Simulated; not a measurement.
## PtSe2 (model cell, started as rutile): from the cell to its phonons

Aim: the phonons of PtSe2 (model cell, started as rutile) at a cell relaxed beforehand at this level. After the zone centre comes a 2×2×2 q mesh on a 6×6×12 k mesh.

Main program and level: unnamed code; DFT LDA, scalar-relativistic, plane waves, PAW.

The structure was built from a prototype and need not be the compound's stable phase.

**1. The starting structure**

Symmetry: P4_2/mnm, No. 136, tetragonal system. The conventional cell has a = 5.634 Å, b = 5.634 Å, c = 3.963 Å, α = 90.00°, β = 90.00°, γ = 90.00°. Nearest to Pt lie 6 Se at 2.47 to 2.49 Å. Nearest to Se lie 3 Pt at 2.47 to 2.49 Å. Farther neighbours and most contacts between anions are not listed.

Structure file:

```cif
data_structure
_symmetry_space_group_name_H-M 'P 1'
_symmetry_Int_Tables_number 1
_cell_length_a 5.6340
_cell_length_b 5.6340
_cell_length_c 3.9630
_cell_angle_alpha 90.000
_cell_angle_beta 90.000
_cell_angle_gamma 90.000
_cell_volume 125.79
loop_
_atom_site_label
_atom_site_type_symbol
_atom_site_fract_x
_atom_site_fract_y
_atom_site_fract_z
_atom_site_occupancy
Pt1 Pt 0.00000 0.00000 0.00000 1
Pt2 Pt 0.50000 0.50000 0.50000 1
Se3 Se 0.30987 0.30987 0.00000 1
Se4 Se 0.69013 0.69013 0.00000 1
Se5 Se 0.80987 0.19013 0.50000 1
Se6 Se 0.19013 0.80987 0.50000 1
```

**2. Linear response at the zone centre**

The cell comes from relaxations at this level that are not shown. The zone centre comes first: it holds the modes that light can see, as far as symmetry allows. No field response is asked, since the mesh shows no gap.

Contents of input.yaml:

```yaml
crystal:
  lattice:
    - [5.6340289577, 0.0, 0.0]
    - [0.0, 5.6340289577, 0.0]
    - [0.0, 0.0, 3.963005764]
  atoms:
    - { symbol: Pt, position: [0.0, 0.0, 0.0] }
    - { symbol: Pt, position: [0.5, 0.5, 0.5] }
    - { symbol: Se, position: [0.309871424, 0.309871424, 0.0] }
    - { symbol: Se, position: [0.690128576, 0.690128576, 0.0] }
    - { symbol: Se, position: [0.809871424, 0.190128576, 0.5] }
    - { symbol: Se, position: [0.190128576, 0.809871424, 0.5] }
kpoints:
  mp_grid: { grid: [6, 6, 12] }
hamiltonian:
  xc: lda
scf:
  occupations: { method: methfessel_paxton, width: 0.2 }
output:
  eigenvalues: true
phonons:
  method: dfpt
```

Launch:

```bash
> dft run input.yaml --threads 8 --pin off --max-ram 14336MiB --backend cpu --events-out ev --progress --plain --runs-dir out
```

Numbers of over 12 decimals in the logs are rounded to 6 here.

What it wrote:

```text
zone centre: on kpoints.mp_grid the ground state, and the responses unless they are solved on pairs of k-points, stand on 140 of the mesh's 432 k-points, reduced under 2 symmetry operations, with k and −k counted as one. Each operation leaves every solved displacement unchanged or reverses it
Engine: dft, aarch64-unknown-linux-gnu
Pseudopotentials: kind: paw
Pseudopotential: Pt, paw, valence charge 18, recommended cutoff 420 eV (normal), Pt.paw
Pseudopotential: Se, paw, valence charge 16, recommended cutoff 420 eV (normal), Se.paw
Functional definition: SPW92
  exchange = slater_x
  correlation = pw_c
Crystal: 6 atoms, lattice volume = 125.795 Å³
Basis set: ecut = 420 eV, 2457 PW (Γ), exchange–correlation on 80×80×60 points (8 copies of the dense FFT grid, shifted against one another)
Bands: 60, of which v1, the nominal top of the filled ones, is band 50 counted from 1 (49 counted from 0)
Symmetry: 16 space group operations
k-points: 140 of 432 (irreducible under 2 space group operations, time reversal used)
Non-local potential: Pt, projectors of the file, l = 0: 3, l = 1: 2, l = 2: 2, l = 3: 1
Non-local potential: Se, projectors of the file, l = 0: 2, l = 1: 2, l = 2: 3, l = 3: 1
PAW form: soft (Blöchl's): semilocal exchange-correlation on the pseudo side does not see the compensation charge
PAW frozen core: Pt, regenerated for the run's functional, and the local potential with it (the file was generated under x = pbe(κ = 0.804, μ = 0.219515), c = pbe(β = 0.066725))
PAW frozen core: Se, regenerated for the run's functional, and the local potential with it (the file was generated under x = pbe(κ = 0.804, μ = 0.219515), c = pbe(β = 0.066725))
PAW one-centre angular grid: Pt, 590 points (default); XC on 64 Gauss nodes
PAW one-centre angular grid: Se, 590 points (default); XC on 64 Gauss nodes
Initial density: superposition of atomic densities (neutral atoms: chi_scale 0, normalization atom), corrected by the library's trained network
Initial wavefunctions: pseudopotential atomic-orbital guess
Functional: x = slater, c = lda
SCF iter   1: F=—  HF=-46023.487637 eV  |F-HF|=—  |Δ(HF+E_count)|=         —  Δρ=7.64e-3  dr2=5.15e-2  ethr=1.77e-3  ⟨swp⟩=5.6  Hψ=28595  notcnv=0  defer=4
preconditioner: auto → LDOS  [metal: Δε(μ)=0.004 eV  Ē_g=10.043 eV  σ=0.200 eV  W_gap=0.02  n_scr=38 (ndim 8)  ℏωp=22.0 eV  f_vac=0.048  D(μ)=6.44/eV (n_scr^D=62)  β→1.0]
SCF iter   2: F=—  HF=-46023.479665 eV  |F-HF|=—  |Δ(HF+E_count)|=   7.97e-3  S|Δr|=    0.00e0  Δρ=3.20e-3  dr2=1.44e-2  ethr=5.15e-5  ⟨swp⟩=2.0  Hψ=15583  notcnv=0  defer=10
SCF iter   3: F=—  HF=-46023.476139 eV  |F-HF|=—  |Δ(HF+E_count)|=   3.53e-3  S|Δr|=    0.00e0  Δρ=1.39e-3  dr2=4.06e-3  ethr=1.44e-5  ⟨swp⟩=2.0  Hψ=13863  notcnv=0  defer=10
SCF iter   4: F=—  HF=-46023.475227 eV  |F-HF|=—  |Δ(HF+E_count)|=   9.12e-4  S|Δr|=    0.00e0  Δρ=6.19e-4  dr2=6.67e-4  ethr=4.06e-6  ⟨swp⟩=2.0  Hψ=10718  notcnv=0  defer=10
SCF iter   5: F=—  HF=-46023.475080 eV  |F-HF|=—  |Δ(HF+E_count)|=   1.47e-4  S|Δr|=    0.00e0  Δρ=1.67e-4  dr2=6.06e-5  ethr=6.67e-7  ⟨swp⟩=2.0  Hψ=10364  notcnv=0  defer=10
SCF iter   6: F=—  HF=-46023.475069 eV  |F-HF|=—  |Δ(HF+E_count)|=   1.14e-5  S|Δr|=    0.00e0  Δρ=2.17e-5  dr2=6.46e-7  ethr=6.06e-8  ⟨swp⟩=2.0  Hψ=9573  notcnv=0  defer=10
SCF iter   7: F=—  HF=-46023.475070 eV  |F-HF|=—  |Δ(HF+E_count)|=   7.79e-7  S|Δr|=    0.00e0  Δρ=7.97e-6  dr2=1.36e-7  ethr=6.46e-10  ⟨swp⟩=2.3  Hψ=14907  notcnv=0  defer=10
SCF iter   8: F=—  HF=-46023.475070 eV  |F-HF|=—  |Δ(HF+E_count)|=   1.85e-8  S|Δr|=    0.00e0  Δρ=1.66e-6  dr2=4.59e-9  ethr=1.36e-10  ⟨swp⟩=3.0  Hψ=15040  notcnv=0  defer=10
SCF iter   9: F=—  HF=-46023.475070 eV  |F-HF|=—  |Δ(HF+E_count)|=   1.16e-9  S|Δr|=    0.00e0  Δρ=4.97e-7  dr2=2.23e-10  ethr=4.59e-12  ⟨swp⟩=2.0  Hψ=13866  notcnv=0  defer=10
SCF iter  10: F=—  HF=-46023.475070 eV  |F-HF|=—  |Δ(HF+E_count)|=  2.91e-11  S|Δr|=    0.00e0  Δρ=1.27e-7  dr2=1.52e-11  ethr=1.00e-12  ⟨swp⟩=2.5  Hψ=13900  notcnv=0  defer=10
SCF iter  11: F=-46023.475070 eV  HF=-46023.475070 eV  |F-HF|=1.46e-11  |Δ(HF+E_count)|=  7.28e-12  S|Δr|=    0.00e0  Δρ=2.25e-8  dr2=5.80e-13  ethr=1.00e-12  ⟨swp⟩=9.4  Hψ=39240  notcnv=0
SCF 1 converged in 11 iterations: F = -46023.475070 eV  dr2 = 5.80e-13
  greatest PAW one-centre occupation: 1.000 electrons in one spin orbital (limit 2), on the Se atom at site 5 (counted from 0), in its partial waves of l = 2
DFPT response loops at Γ: preconditioner auto → Kerker (q_TF=auto, 2.626 Å⁻¹) (partly filled bands, converged f_vac=0.032); β = 1.00, the filter's whole step (`scf.mixing.beta` (0.50) is not read by the response loops under this deck's `scf.mixing.preconditioner`; to damp them name `kerker` or `kerker_dos`, under which they read `scf.mixing.beta`, and type it under 1.00, their step now; both keys bind the ground state too); Broyden in place of MSR1
SCF converged after 11 iterations
Stability not checked: this state was not tested for a lower state beside it, because cold or Methfessel-Paxton smearing, or corrected tetrahedra, fill the levels in a way that the test cannot read (fill_not_monotonic; see scf.lower_state_search)
Free energy (F): -46023.475070 eV
Harris-Foulkes:  -46023.475070 eV  (|F-HF|=1.46e-11)
Internal energy: -46023.476566 eV  (E = F + TS)
E sigma→0 (E₀):  -46023.475444 eV
Entropy (-TS):   0.001496 eV (0.249 meV/atom)
Fermi energy:    11.752784 eV
Step filling:    the computed levels leave a gap of 0.0000 eV = 0.0 smearing widths at the electron count; against every level under it full and every level over it empty, smearing changes F+E_penalty+E_count by +2.217 meV and its σ→0 estimate by +1.843 meV
--- Per-component energies (eV) ---
  E_band       = -2027.170897
  E_kinetic    = 1754.230025
  E_local      = -13814.136187  (includes V_loc(G=0)·N_el)
  E_nonlocal   = -1937.835366
  E_hartree    = 6356.815927
  E_xc         = -935.370669
  E_vxc        = -999.763858  (∫ρ·V_xc dr)
  E_paw        = -25667.123656  (= ΣΔE_a)
  E_vpaw       = 256.704777  (= ΣTr[D̂ρ^β])
  E_aug_tail   = -0.002130  (compensation charges beyond the density's cutoff)
  E_ewald      = -11789.851698
  E_core_change = 9.797188  (= ΣΔE_core)
  E_smearing   = 0.001496  (= −TS)
  E_closure    = 0.000000  (closes the sum)
  Σ components = -46023.475070   (vs F -46023.475070, Δ=0.00e0)
--- Band table (eV; the first three rows and the last of 140) ---
  k-point 0: bands = [... 46 lower, 10.7517, 11.0967, 11.9979, 11.9979, 12.2803, 14.1352, 14.3318, 14.3318, ... 6 higher]
  k-point 1: bands = [... 46 lower, 10.4009, 11.0800, 11.9572, 11.9572, 12.1533, 13.9843, 13.9843, 14.0539, ... 6 higher]
  k-point 2: bands = [... 46 lower, 10.9079, 11.0320, 11.8067, 11.8067, 11.8285, 13.4582, 13.4582, 13.6640, ... 6 higher]
  k-point 139: bands = [... 46 lower, 11.4841, 11.4841, 11.6065, 11.6065, 12.6780, 12.6780, 12.7798, 12.7798, ... 6 higher]
--- Phonons (Γ-DFPT): 4 representative perturbations + reference, on 140 of 432 k-points (Σ response iterations 14) ---
  k mesh reduced under 2 symmetry operations, with k and −k counted as one. Each operation leaves every solved displacement unchanged or reverses it
  ASR residual: 2.741e-5 → 0.000e0 eV/Å²; symmetrization residual: 2.122e-5 eV/Å²
  ASR residual per site (eV/Å²): 2.74e-5 2.74e-5 1.46e-5 1.46e-5 1.46e-5 1.46e-5
  Γ frequencies (cm⁻¹): -102.61 -102.61 -96.60 -89.36 0.00 0.00 0.00 71.54 111.89 111.89 170.43 170.43 216.08 227.35 228.64 228.64 240.24 253.66
  non-analytic LO–TO correction: not included (Born effective charges unavailable; polar crystals: no LO–TO splitting at Γ)
```

The job ended after 2.5 min (8 threads of Arm Neoverse N1, shared host; peak memory 3.1 GiB; 19 min of CPU time).

Reading the cycles: dr2 is the Hartree energy of the density residual (eV), the measure of convergence; HF is the Harris–Foulkes estimate of the energy, which meets the free energy F at convergence.

This step gave:

| Property | Result |
| --- | --- |
| volume per atom | 20.97 Å³ |
| gap on the k-mesh | 0 eV |
| sum-rule residual before enforcement | 2.74e-5 eV/Å² |
| point group | 4/mmm |
| highest optical mode at the zone centre (no LO-TO term) | 253.7 cm⁻¹ |
| lowest optical zone-centre mode | -102.6 cm⁻¹ |

Patterns of degenerate modes are one choice out of their space. The modes at Γ (shares of kinetic energy by element, %) (negative means imaginary):

| mode | frequency (cm⁻¹) | symmetry | Pt % | Se % |
| --- | --- | --- | --- | --- |
| 1 | -102.6 | Eu | 24 | 76 |
| 2 | -102.6 | Eu | 24 | 76 |
| 3 | -96.6 | B1g | 0 | 100 |
| 4 | -89.4 | A2g | 0 | 100 |
| 5 | 0.0 | acoustic | 55 | 45 |
| 6 | 0.0 | acoustic | 55 | 45 |
| 7 | 0.0 | acoustic | 55 | 45 |
| 8 | 71.5 | B1u | 73 | 27 |
| 9 | 111.9 | Eu | 98 | 2 |
| 10 | 111.9 | Eu | 98 | 2 |
| 11 | 170.4 | Eg | 0 | 100 |
| 12 | 170.4 | Eg | 0 | 100 |
| 13 | 216.1 | A1g | 0 | 100 |
| 14 | 227.3 | A2u | 45 | 55 |
| 15 | 228.6 | Eu | 23 | 77 |
| 16 | 228.6 | Eu | 23 | 77 |
| 17 | 240.2 | B1u | 27 | 73 |
| 18 | 253.7 | B2g | 0 | 100 |

Displacements in mode 2 (-102.6 cm⁻¹), the largest set to 1:
```
Pt1 -0.11  0.32  0.00
Pt2 -0.40  0.50  0.00
Se3  1.00 -0.93  0.00
Se4  1.00 -0.93  0.00
Se5 -0.38 -0.09  0.00
Se6 -0.38 -0.09  0.00
```

Displacements in mode 12 (170.4 cm⁻¹), the largest set to 1:
```
Pt1  0.00  0.00  0.00
Pt2  0.00  0.00  0.00
Se3  0.00  0.00 -1.00
Se4  0.00  0.00  1.00
Se5  0.00  0.00 -0.16
Se6  0.00  0.00  0.16
```

Before it was imposed, the acoustic sum rule was missed by 2.7e-5 eV/Å². Small misses are needed for a sound result but don't prove that mesh and cutoff are converged. The lowest optical mode is imaginary, 102.6i cm⁻¹, so the energy falls along it.

[end of part 1 of 2]

[Logs are printed without paths, hosts, clocks, repeated set-up lines and the standing remarks that a program may print on its own settings, such as how far it seeks lower states.]

[Hosts, paths, dates, database ids (printed as entryN), source tags and the programs' standing remarks are cut or masked in the printed files.]
